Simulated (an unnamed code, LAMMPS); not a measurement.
# Gaps and forces of glassy 75SrO-25TiO2 (mol %) (63 atoms) up the ladder of functionals, part 2 of 3

Wanted: a ladder of functionals for glassy 75SrO-25TiO2 (mol %) (63 atoms) at one geometry.

unnamed code; Kohn-Sham DFT, PBE, PAW (set soft_2), plane waves.

The cell: 21 Sr, 7 Ti and 35 O. The quench rate of 25 K/ps is orders of magnitude faster than experiment. The starting topology of bonds comes from the classical model. Only the Γ point is sampled, in a cell whose shortest periodic width is 10 Å.

So far. Step 3 (Plane-wave single point): The r.m.s. force component of 0.76 eV/Å and the pressure of -0.45 GPa set the scale for the differences below.

## Step 4: Functional HSE06

HSE06 mixes in a quarter of exact exchange at short range, which counters self-interaction, at a higher cost.

This step: Kohn-Sham DFT, HSE06, PAW (set soft_2), plane waves (unnamed code).

File input.yaml:

```yaml
crystal:
  lattice:
    - [9.9912, 0.0, 0.0]
    - [0.0, 9.9912, 0.0]
    - [0.0, 0.0, 9.9912]
  atoms:
    [... the 63 atom lines of step 3 ...]
kpoints:
  mp_grid: { grid: [1, 1, 1] }
hamiltonian:
  xc: hse06
scf:
  occupations: { method: fermi_dirac, width: 0.05 }
output:
  forces: true
  stress: true
  populations: true
  dos:
    method: { smearing: { sigma: 0.08 } }
    de: 0.1
    projected: { site_lists: { O: [O], Sr: [Sr], Ti: [Ti] } }
  eigenvalues: true
```

The run is started by

```sh
$ dft run input.yaml --threads 4 --pin off --max-ram 8192MiB --backend cpu --events-out ev --progress --plain --runs-dir out
```

The log of the run:

```text
Warning: output.stress: scf.convergence.dr2_threshold = 1e-7 eV (the SCF's general default) is looser than the 1.6e-9 eV advised for a printed stress (1e-10 eV for each atom of the cell: 63, of which 16 are counted). What an SCF threshold leaves in a stress goes as its square root, and in the free energy as the threshold itself, and one threshold admits the most on a small cell: [...]
Warning: output.stress: scf.exx.energy_threshold = 1e-6 eV is looser than the 1.6e-7 eV advised for a stress under a hybrid functional (1e-8 eV for each atom of the cell: 63, of which 16 are counted). Every SCF of the exchange loop can meet its threshold on dr2 while the loop round them stops early: [...]
exact exchange: scf.exx.singularity resolves to wigner_seitz, which cuts the screened interaction at the faces of the exchange supercell's Wigner-Seitz cell, so that each pair interacts once, at the shortest of its separations (the periodic images that this leaves out come, [...]
[...]
Crystal: 63 atoms, lattice volume = 997.362 Å³
Basis set: ecut = 420 eV, 19549 PW (Γ), exchange–correlation on 144×144×144 points (8 copies of the dense FFT grid, shifted against one another)
Bands: 315, of which v1, the nominal top of the filled ones, is band 252 counted from 1 (251 counted from 0)
Symmetry: 1 space group operations
[...]
k-points: 1
[...]
SCF iter   1: F=—  HF=-111870.024241 eV  |F-HF|=—  |Δ(HF+E_count)|=         —  Δρ=2.88e-3  dr2=9.31e-2  ethr=1.77e-3  ⟨swp⟩=20.0  Hψ=1740  notcnv=1
[...]
iter 5 solved again at ethr=5.74e-8 eV; its pass at ethr=9.26e-7 eV (dr2=2.89e-4 eV) is discarded
SCF iter   5: F=-111870.047851 eV  HF=-111870.047710 eV  |F-HF|=1.41e-4  |Δ(HF+E_count)|=   2.06e-4  Δρ=2.23e-4  dr2=3.00e-4  ethr=5.74e-8  ⟨swp⟩=4.0  Hψ=1267  notcnv=0  defer=2
SCF 1 stopped early in 5 iterations: F = -111870.047851 eV  dr2 = 3.00e-4
[...]
Exchange kernel: α = 0.2500, screened, ω = 0.2079 Å⁻¹, Wigner–Seitz truncation, v(0) = 905.3698 eV·Å³, q-mesh 1×1×1, nearest image of the exchange supercell L = 9.99 Å, pair-density grid 50×50×50, without the augmentation charges, whose exchange is taken in its separable form (sized by the pseudopotential files, [...]
Frozen-core exchange: fock
SCF iter   1: F=—  HF=-111914.545459 eV  |F-HF|=—  |Δ(HF+E_count)|=         —  Δρ=1.82e-2  dr2=5.26e0  ethr=5.95e-7  ⟨swp⟩=13.0  Hψ=1973  notcnv=0
[...]
SCF iter   8: F=—  HF=-111913.497004 eV  |F-HF|=—  |Δ(HF+E_count)|=   5.09e-4  Δρ=1.89e-4  dr2=4.76e-4  ethr=3.95e-8  ⟨swp⟩=4.0  Hψ=890  notcnv=0
SCF iter   9: F=-111913.496862 eV  HF=-111913.496911 eV  |F-HF|=4.90e-5  |Δ(HF+E_count)|=   9.35e-5  Δρ=6.72e-5  dr2=6.09e-5  ethr=3.95e-8  ⟨swp⟩=4.0  Hψ=724  notcnv=0
SCF 2 stopped early in 9 iterations: F = -111913.496862 eV  dr2 = 6.09e-5
  Residual-converged pass: ⟨swp⟩=5.0  Hψ=1018  notcnv=0  max |occ|·‖R‖ = 6.5e-6 eV (tolerance 6.7e-6 eV)  dr2=6.11e-5  dr2_onsite=3.51e-6  max |Δocc| = 0.0e0
[...]
hybrid outer 1: dexx = +3.103e-1 eV, tail = 4.09e-4 eV
[...]
Frozen-core exchange: fock
SCF iter   1: F=—  HF=-111913.492050 eV  |F-HF|=—  |Δ(HF+E_count)|=         —  Δρ=6.24e-5  dr2=3.39e-5  ethr=4.06e-7  ⟨swp⟩=11.0  Hψ=793  notcnv=0
[...]
SCF iter   6: F=—  HF=-111913.492054 eV  |F-HF|=—  |Δ(HF+E_count)|=   1.68e-7  Δρ=2.36e-6  dr2=5.18e-8  ethr=9.14e-12  ⟨swp⟩=6.0  Hψ=1013  notcnv=0  defer=6
SCF iter   7: F=-111913.492054 eV  HF=-111913.492054 eV  |F-HF|=2.78e-9  |Δ(HF+E_count)|=   1.07e-8  Δρ=7.48e-7  dr2=4.81e-9  ethr=9.14e-12  ⟨swp⟩=5.0  Hψ=682  notcnv=0
SCF 3 converged in 7 iterations: F = -111913.492054 eV  dr2 = 4.81e-9
[...]
hybrid outer 2: dexx = +1.019e-5 eV, tail = 6.13e-8 eV, Δε = 3.24e-3 eV (about 4.42e-5 eV left of the loop's levels), ΔF = 7.45e-3 eV/Å (tail 4.80e-4)
hybrid SCF converged: 2 outer / 16 inner (+5 warm-up), last move |dexx| = 1.02e-5 eV, tail = 6.13e-8 eV
Stability not checked: this state was not tested for a lower state beside it, because the functional holds exact exchange (a hybrid, or Hartree-Fock), whose exchange loop this test does not read (fock_operator; see scf.lower_state_search)
Free energy (F): -111913.492054 eV
Frozen-core exchange: fock
[...]
Internal energy: -111913.492054 eV  (E = F + TS)
E sigma→0 (E₀):  -111913.492054 eV
Fermi energy:    9.178911 eV
[...]
Σ components = -111913.492054   (vs F -111913.492054, Δ=0.00e0)
--- Forces (eV/Å), atoms counted from 1 ---
  atom   1  Sr     0.11539688     0.14362821     0.78135021
  atom   2  Sr    -0.57652895     0.51275646     0.14907651
  atom   3  Sr     0.97044332    -0.36609101    -0.35676474
  atom   4  Sr    -0.53893986    -0.61879861     0.97273976
[...]
atom  63  O     -0.15880424    -0.32879198     0.25150734
  max |Σ_I F_I| component: 2.07e-4 eV/Å
--- Stress (GPa, compression-positive) ---
       -4.305413       1.025151      -0.263999
        1.025151      -2.944404      -1.143885
       -0.263999      -1.143885      -3.841166
  P = ⅓ Tr σ = -3.6970 GPa (-36.970 kbar)
--- Band table (eV) ---
[...]
--- Löwdin populations: 63 sites ---
  site symbol       q [e]
     0     Sr      8.2898
     1     Sr      8.2853
     2     Sr      8.2970
[...]
62      O      7.3861
  spilling = 0.013037 (of n_electrons = 504.000000)
```

The job ended after 2.7 min (4 threads of Arm Neoverse V2, shared host; peak memory 2.7 GiB; 10 min of CPU time).

The program notes that the exchange threshold is loose for the stress and the SCF threshold is loose for the stress.

Forces differ from the reference by 145 meV/Å r.m.s., 19 % of their size; the pressure by -3.2 GPa and the gap by +1.4 eV. It took 2.7 min and 21 cycles; the reference's time can't be set against it, since the two runs asked for unlike analyses.

Numbers from this run:

```yaml
free_energy: -111913.4921 eV
free_energy_per_atom: -1776.4046 eV/atom
scf_cycles: 21
pressure: -3.697 GPa
r_m_s_force_component: 0.6916 eV/Å
longest_force: 2.193 eV/Å
fermi_energy: 9.179 eV
spacing_of_highest_filled_and_lowest_empty_level: 4.187 eV
spilling_of_the_projection: 0.01304
```

Length of the force by element and coordination:

```csv
element,coordination,atoms,mean length of the force (eV/Å),spread,least,most
O,all,35,1.13,0.487,0.228,2.19
O,3,1,1.15,0,1.15,1.15
O,4,8,1.35,0.408,0.776,2.05
O,5,16,1.14,0.521,0.443,2.19
O,6,8,1.00,0.436,0.228,1.57
O,7,2,0.605,0.144,0.461,0.750
Sr,all,21,1.03,0.449,0.131,1.94
Sr,5,3,0.783,0.0292,0.742,0.805
Sr,6,7,1.30,0.386,0.712,1.94
Sr,7,8,1.05,0.461,0.131,1.73
Sr,8,3,0.553,0.174,0.367,0.786
Ti,all,7,1.16,0.497,0.485,2.01
Ti,4,1,1.11,0,1.11,1.11
Ti,6,6,1.16,0.536,0.485,2.01
```

States in the cell by windows of 1 eV, zero at the Fermi level; the larger projections on atomic orbitals stand beside the total:

```csv
from (eV),to (eV),total,O p,Ti d,Sr s
-10,-7,0.0,0.0,0.0,0.0
-7,-6,12.3,9.1,2.2,0.4
-6,-5,50.1,39.0,7.0,1.4
-5,-4,48.6,42.1,2.7,1.0
-4,-3,62.6,57.2,1.0,1.0
-3,-2,36.3,34.3,0.4,0.2
-2,1,0.0,0.0,0.0,0.0
1,2,0.3,0.0,0.0,0.2
2,3,19.2,1.7,10.5,2.5
3,4,42.4,4.3,19.2,3.9
4,5,41.8,3.4,8.6,4.8
```

The curve was stored every 0.10 eV, coarse against its broadening of 0.08 eV, so these counts are rough.

Between -26 and -10 eV lie 196 more states.

The stored curve holds about 406 of the 504 electrons; the rest, give or take the few that broadening carries across the Fermi level, lie in deeper levels below its range.

The levels nearest the highest filled one (over half full), pooled over k-points and spins:

```csv
level less the highest filled one (eV),occupation
-0.389,2
-0.296,2
-0.259,2
-0.124,2
-0.0698,2
0,2
4.19,0
4.40,0
4.69,0
4.72,0
4.81,0
4.85,0
```

## Step 5: Functional r2SCAN (500 eV)

The meta-GGA r2SCAN uses the kinetic energy density as well as the density and its gradient. Besides, the cutoff goes from 420 to 500 eV.

This step: Kohn-Sham DFT, r2SCAN, PAW (set soft_2), plane waves (unnamed code).

input.yaml: that of step 4 with these lines changed.

```diff
@@ -10,3 +10,3 @@
 hamiltonian:
-  xc: hse06
+  xc: r2scan
 scf:
```

The log of the run:

```text
[...]
Crystal: 63 atoms, lattice volume = 997.362 Å³
Basis set: ecut = 500 eV, 25341 PW (Γ), exchange–correlation on 300×300×300 points (64 copies of the dense FFT grid, shifted against one another)
Bands: 315, of which v1, the nominal top of the filled ones, is band 252 counted from 1 (251 counted from 0)
Symmetry: 1 space group operations
[...]
k-points: 1
[...]
SCF iter   1: F=—  HF=-112182.265566 eV  |F-HF|=—  |Δ(HF+E_count)|=         —  Δρ=1.55e-2  dr2=3.15e0  dr2_τ=2.53e0  ethr=1.77e-3  ⟨swp⟩=8.0  Hψ=1587  notcnv=0  defer=23
[...]
SCF iter  10: F=—  HF=-112183.841584 eV  |F-HF|=—  |Δ(HF+E_count)|=   4.66e-7  Δρ=4.58e-6  dr2=2.43e-7  dr2_τ=2.61e-8  ethr=9.58e-10  ⟨swp⟩=2.0  Hψ=476  notcnv=0  defer=54
SCF iter  11: F=-112183.841584 eV  HF=-112183.841584 eV  |F-HF|=2.35e-8  |Δ(HF+E_count)|=   2.75e-8  Δρ=2.42e-6  dr2=5.96e-8  dr2_τ=8.65e-9  ethr=1.98e-11  ⟨swp⟩=14.0  Hψ=1737  notcnv=0
SCF 1 converged in 11 iterations: F = -112183.841584 eV  dr2 = 5.96e-8
[...]
SCF converged after 11 iterations
Free energy (F): -112183.841584 eV
[...]
Internal energy: -112183.841584 eV  (E = F + TS)
E sigma→0 (E₀):  -112183.841584 eV
Fermi energy:    9.389248 eV
[...]
Σ components = -112183.841584   (vs F -112183.841584, Δ=0.00e0)
--- Forces (eV/Å), atoms counted from 1 ---
  atom   1  Sr     0.11519513     0.15231272     0.66011459
  atom   2  Sr    -0.56430877     0.43590984     0.13527127
  atom   3  Sr     0.95077525    -0.40297181    -0.36113836
  atom   4  Sr    -0.52035165    -0.60876090     0.93868930
[...]
atom  63  O     -0.18040356    -0.29360176     0.25746953
  max |Σ_I F_I| component: 1.17e-4 eV/Å
--- Stress (GPa, compression-positive) ---
       -3.658606       1.069626      -0.221370
        1.069626      -2.219907      -1.029605
       -0.221370      -1.029606      -3.262939
  P = ⅓ Tr σ = -3.0472 GPa (-30.472 kbar)
--- Band table (eV) ---
[...]
--- Löwdin populations: 63 sites ---
  site symbol       q [e]
     0     Sr      8.2945
     1     Sr      8.2838
     2     Sr      8.2986
[...]
62      O      7.3721
  spilling = 0.013298 (of n_electrons = 504.000000)
```

Run time: 31 s. Hardware: 4 threads; peak memory 2.5 GiB; 2 min of CPU time.

Forces differ from the reference by 61 meV/Å r.m.s., 8.0 % of their size; the pressure by -2.6 GPa and the gap by +0.45 eV. It took 31 s and 11 cycles; the reference's time can't be set against it, since the two runs asked for unlike analyses.

## Step 6: Functional LDA

LDA has no gradient correction and tends to overbind.

This step: Kohn-Sham DFT, LDA, PAW (set soft_2), plane waves (unnamed code).

input.yaml: that of step 5 with these lines changed.

```diff
@@ -10,3 +10,3 @@
 hamiltonian:
-  xc: r2scan
+  xc: lda
 scf:
```

The log of the run:

```text
[...]
Crystal: 63 atoms, lattice volume = 997.362 Å³
Basis set: ecut = 420 eV, 19549 PW (Γ)
Bands: 315, of which v1, the nominal top of the filled ones, is band 252 counted from 1 (251 counted from 0)
Symmetry: 1 space group operations
[...]
k-points: 1
[...]
SCF iter   1: F=—  HF=-109005.853254 eV  |F-HF|=—  |Δ(HF+E_count)|=         —  Δρ=1.59e-2  dr2=2.47e0  ethr=1.77e-3  ⟨swp⟩=9.0  Hψ=1760  notcnv=0  defer=1
[...]
SCF iter  10: F=—  HF=-109005.304677 eV  |F-HF|=—  |Δ(HF+E_count)|=   5.48e-8  Δρ=6.12e-6  dr2=4.41e-7  ethr=3.24e-10  ⟨swp⟩=2.0  Hψ=475  notcnv=0  defer=55
SCF iter  11: F=-109005.304677 eV  HF=-109005.304677 eV  |F-HF|=3.75e-8  |Δ(HF+E_count)|=   1.88e-8  Δρ=2.67e-6  dr2=8.30e-8  ethr=1.98e-11  ⟨swp⟩=10.0  Hψ=1715  notcnv=0
SCF 1 converged in 11 iterations: F = -109005.304677 eV  dr2 = 8.30e-8
[...]
SCF converged after 11 iterations
Free energy (F): -109005.304677 eV
[...]
Internal energy: -109005.304677 eV  (E = F + TS)
E sigma→0 (E₀):  -109005.304677 eV
Fermi energy:    8.951199 eV
[...]
Σ components = -109005.304677   (vs F -109005.304677, Δ=0.00e0)
--- Forces (eV/Å), atoms counted from 1 ---
  atom   1  Sr     0.16256781     0.16837814     0.82465345
  atom   2  Sr    -0.51865936     0.47726338     0.16884020
  atom   3  Sr     0.89773358    -0.37047546    -0.29531718
  atom   4  Sr    -0.60609440    -0.61752575     0.88246145
[...]
atom  63  O     -0.11647570    -0.31350335     0.26970703
  max |Σ_I F_I| component: 4.11e-5 eV/Å
--- Stress (GPa, compression-positive) ---
       -8.785097       0.931581      -0.250963
        0.931581      -7.532707      -1.083642
       -0.250963      -1.083642      -8.197783
  P = ⅓ Tr σ = -8.1719 GPa (-81.719 kbar)
--- Band table (eV) ---
[...]
--- Löwdin populations: 63 sites ---
  site symbol       q [e]
     0     Sr      8.3295
     1     Sr      8.3120
     2     Sr      8.3315
[...]
62      O      7.3101
  spilling = 0.014582 (of n_electrons = 504.000000)
```

Elapsed: 11 s, on 4 threads; peak memory 1.1 GiB; 40 s of CPU time.

Forces differ from the reference by 161 meV/Å r.m.s., 21 % of their size; the pressure by -7.7 GPa and the gap by -0.17 eV.

## Step 7: Functional PBE0

PBE0 mixes in a quarter of exact exchange at all ranges.

This step: Kohn-Sham DFT, PBE0, PAW (set soft_2), plane waves (unnamed code).

input.yaml: that of step 6 with these lines changed.

```diff
@@ -10,3 +10,3 @@
 hamiltonian:
-  xc: lda
+  xc: pbe0
 scf:
```

The log of the run:

```text
[...]
Crystal: 63 atoms, lattice volume = 997.362 Å³
Basis set: ecut = 420 eV, 19549 PW (Γ), exchange–correlation on 144×144×144 points (8 copies of the dense FFT grid, shifted against one another)
Bands: 315, of which v1, the nominal top of the filled ones, is band 252 counted from 1 (251 counted from 0)
Symmetry: 1 space group operations
[...]
k-points: 1
[...]
SCF iter   1: F=—  HF=-111870.015055 eV  |F-HF|=—  |Δ(HF+E_count)|=         —  Δρ=2.87e-3  dr2=9.26e-2  ethr=1.77e-3  ⟨swp⟩=20.0  Hψ=1740  notcnv=1
[...]
SCF iter   5: F=-111870.038858 eV  HF=-111870.038719 eV  |F-HF|=1.39e-4  |Δ(HF+E_count)|=   2.09e-4  Δρ=2.22e-4  dr2=3.00e-4  ethr=5.74e-8  ⟨swp⟩=4.0  Hψ=1264  notcnv=0  defer=2
SCF 1 stopped early in 5 iterations: F = -111870.038858 eV  dr2 = 3.00e-4
[...]
Frozen-core exchange: fock
SCF iter   1: F=—  HF=-111915.295455 eV  |F-HF|=—  |Δ(HF+E_count)|=         —  Δρ=1.74e-2  dr2=4.81e0  ethr=5.96e-7  ⟨swp⟩=13.0  Hψ=1979  notcnv=0
[...]
SCF iter   8: F=—  HF=-111914.396117 eV  |F-HF|=—  |Δ(HF+E_count)|=   6.42e-4  Δρ=1.80e-4  dr2=4.25e-4  ethr=2.95e-8  ⟨swp⟩=5.0  Hψ=882  notcnv=0
SCF iter   9: F=-111914.395988 eV  HF=-111914.396027 eV  |F-HF|=3.92e-5  |Δ(HF+E_count)|=   9.05e-5  Δρ=6.17e-5  dr2=5.47e-5  ethr=2.95e-8  ⟨swp⟩=4.0  Hψ=764  notcnv=0
SCF 2 stopped early in 9 iterations: F = -111914.395988 eV  dr2 = 5.47e-5
[...]
hybrid outer 1: dexx = +4.211e-1 eV, tail = 4.13e-4 eV
Frozen-core exchange: fock
SCF iter   1: F=—  HF=-111914.391490 eV  |F-HF|=—  |Δ(HF+E_count)|=         —  Δρ=5.77e-5  dr2=2.25e-5  ethr=4.09e-7  ⟨swp⟩=11.0  Hψ=800  notcnv=0
[...]
SCF iter   6: F=—  HF=-111914.391497 eV  |F-HF|=—  |Δ(HF+E_count)|=   2.00e-7  Δρ=2.31e-6  dr2=5.20e-8  ethr=6.99e-12  ⟨swp⟩=6.0  Hψ=1032  notcnv=0  defer=7
SCF iter   7: F=-111914.391497 eV  HF=-111914.391497 eV  |F-HF|=2.53e-9  |Δ(HF+E_count)|=   1.15e-8  Δρ=7.03e-7  dr2=5.15e-9  ethr=6.99e-12  ⟨swp⟩=5.0  Hψ=688  notcnv=0
SCF 3 converged in 7 iterations: F = -111914.391497 eV  dr2 = 5.15e-9
[...]
Free energy (F): -111914.391497 eV
Frozen-core exchange: fock
[...]
Internal energy: -111914.391497 eV  (E = F + TS)
E sigma→0 (E₀):  -111914.391497 eV
Fermi energy:    9.150431 eV
[...]
Σ components = -111914.391497   (vs F -111914.391497, Δ=-1.46e-11)
--- Forces (eV/Å), atoms counted from 1 ---
  atom   1  Sr     0.11399067     0.14743280     0.77990231
  atom   2  Sr    -0.57768604     0.50703323     0.14530179
  atom   3  Sr     0.97080276    -0.36820398    -0.36132637
  atom   4  Sr    -0.53878651    -0.61817192     0.97462722
[...]
atom  63  O     -0.16040623    -0.32651253     0.25420271
  max |Σ_I F_I| component: 1.87e-4 eV/Å
--- Stress (GPa, compression-positive) ---
       -4.378350       1.032164      -0.263143
        1.032164      -3.019233      -1.143003
       -0.263143      -1.143003      -3.920162
  P = ⅓ Tr σ = -3.7726 GPa (-37.726 kbar)
--- Band table (eV) ---
[...]
--- Löwdin populations: 63 sites ---
  site symbol       q [e]
     0     Sr      8.2901
     1     Sr      8.2858
     2     Sr      8.2974
[...]
62      O      7.3865
  spilling = 0.013015 (of n_electrons = 504.000000)
```

It took 2.7 min on 4 threads; peak memory 2.7 GiB; 10 min of CPU time.

Forces differ from the reference by 146 meV/Å r.m.s., 19 % of their size; the pressure by -3.3 GPa and the gap by +2.1 eV. It took 2.7 min and 21 cycles; the reference's time can't be set against it, since the two runs asked for unlike analyses.

## Step 8: Functional PBEsol

PBEsol restores the gradient expansion of exchange for slowly varying densities and usually gives shorter bonds in solids than PBE.

This step: Kohn-Sham DFT, PBEsol, PAW (set soft_2), plane waves (unnamed code).

input.yaml: that of step 7 with these lines changed.

```diff
@@ -10,3 +10,3 @@
 hamiltonian:
-  xc: pbe0
+  xc: pbesol
 scf:
```

The log of the run:

```text
[...]
Crystal: 63 atoms, lattice volume = 997.362 Å³
Basis set: ecut = 420 eV, 19549 PW (Γ), exchange–correlation on 144×144×144 points (8 copies of the dense FFT grid, shifted against one another)
Bands: 315, of which v1, the nominal top of the filled ones, is band 252 counted from 1 (251 counted from 0)
Symmetry: 1 space group operations
[...]
k-points: 1
[...]
SCF iter   1: F=—  HF=-110368.746508 eV  |F-HF|=—  |Δ(HF+E_count)|=         —  Δρ=1.37e-2  dr2=1.63e0  ethr=1.77e-3  ⟨swp⟩=8.0  Hψ=1544  notcnv=0  defer=17
[...]
SCF iter  11: F=—  HF=-110368.390274 eV  |F-HF|=—  |Δ(HF+E_count)|=   1.39e-7  Δρ=3.25e-6  dr2=1.45e-7  ethr=1.16e-10  ⟨swp⟩=2.0  Hψ=508  notcnv=0  defer=55
SCF iter  12: F=-110368.390274 eV  HF=-110368.390274 eV  |F-HF|=5.79e-9  |Δ(HF+E_count)|=   1.65e-8  Δρ=1.66e-6  dr2=3.37e-8  ethr=1.98e-11  ⟨swp⟩=13.0  Hψ=1676  notcnv=0
SCF 1 converged in 12 iterations: F = -110368.390274 eV  dr2 = 3.37e-8
[...]
SCF converged after 12 iterations
Free energy (F): -110368.390274 eV
[...]
Internal energy: -110368.390274 eV  (E = F + TS)
E sigma→0 (E₀):  -110368.390274 eV
Fermi energy:    9.247239 eV
[...]
Σ components = -110368.390274   (vs F -110368.390274, Δ=0.00e0)
--- Forces (eV/Å), atoms counted from 1 ---
  atom   1  Sr     0.13454660     0.15564935     0.74530312
  atom   2  Sr    -0.53901316     0.47113389     0.16831507
  atom   3  Sr     0.90265603    -0.37647495    -0.29600844
  atom   4  Sr    -0.55076013    -0.60401879     0.89802642
[...]
atom  63  O     -0.14053696    -0.29407499     0.25040962
  max |Σ_I F_I| component: 1.06e-5 eV/Å
--- Stress (GPa, compression-positive) ---
       -5.170524       0.982976      -0.263621
        0.982976      -3.823850      -1.023354
       -0.263621      -1.023354      -4.660048
  P = ⅓ Tr σ = -4.5515 GPa (-45.515 kbar)
--- Band table (eV) ---
[...]
--- Löwdin populations: 63 sites ---
  site symbol       q [e]
     0     Sr      8.3217
     1     Sr      8.3072
     2     Sr      8.3256
[...]
62      O      7.3179
  spilling = 0.014464 (of n_electrons = 504.000000)
```

Wall time 12 s (4 threads); peak memory 1.2 GiB; 43 s of CPU time.

Forces differ from the reference by 82 meV/Å r.m.s., 11 % of their size; the pressure by -4.1 GPa and the gap by -0.097 eV.

[end of part 2 of 3]

[Logs are printed without paths, hosts, clocks, repeated set-up lines and the standing remarks that a program may print on its own settings, such as how far it seeks lower states.]

[Hosts, paths, dates, database ids (printed as entryN), source tags and the programs' standing remarks are cut or masked in the printed files.]
